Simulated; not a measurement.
Two G0W0 runs on Hf2CO2 (MXene monolayer).

The cell holds 5 atoms: 1 C, 2 Hf and 2 O. Its edges and angles: a = 3.261 Å, b = 3.261 Å, c = 32.500 Å, α = 90.0°, β = 90.0°, γ = 120.0°. Vacuum lies along c.

```xyz
5
Lattice="3.2608 0.0000 0.0000 -1.6304 2.8239 0.0000 0.0000 0.0000 32.5000" Properties=species:S:1:pos:R:3
C     0.0000    0.0000   16.2500
Hf    0.0000    1.8826   17.6261
Hf    1.6304    0.9413   14.8739
O     1.6304    0.9413   18.5650
O     0.0000    1.8826   13.9350
```

The structure was relaxed with PBE-D3(BJ). The runs that relaxed it are not among those shown. Spin-orbit coupling is left out unless a run names it.

The first (start PBE, 6×6×1 mesh, 240 empty bands, screening to 50 eV, PAW set soft_1 files; 8 threads of Arm Neoverse V1, shared host) gave, on its mesh: starting gap 0.96 eV, G0W0 gap 1.74 eV, mean of 1 + 4πα/V (set by the cell height) 2.72, 40 s.

The second gave: starting gap 0.96 eV, G0W0 gap 1.69 eV, mean of 1 + 4πα/V (set by the cell height) 2.73, 17 s.

Q: What was changed in the input? Choose among start, files, mesh, bands and cutoff, frequency model or another key.

Changed: empty bands from 240 to 100 and screening cutoff (eV) from 50.0 to 28. The starting gap stayed, which rules out the functional and points to the GW step. Other changes could give like numbers; this is the one that was made.

Limits: not at the basis limit; coarse mesh for a sheet; no spin-orbit coupling.

[Paths, hosts, dates, memory and timing lines, banners, echoed tables and standing remarks are left out of the program output.]

[Logs are printed without paths, hosts, clocks, repeated set-up lines and the standing remarks that a program may print on its own settings, such as how far it seeks lower states.]

[Runs of the session that timed out or met a known fault of the program may be left out.]

[Cells called generated may have been cut or substituted from an entry of the Crystallography Open Database or the Materials Project.]

[Hosts, paths, dates, database ids (printed as entryN), source tags and the programs' standing remarks are cut or masked in the printed files.]
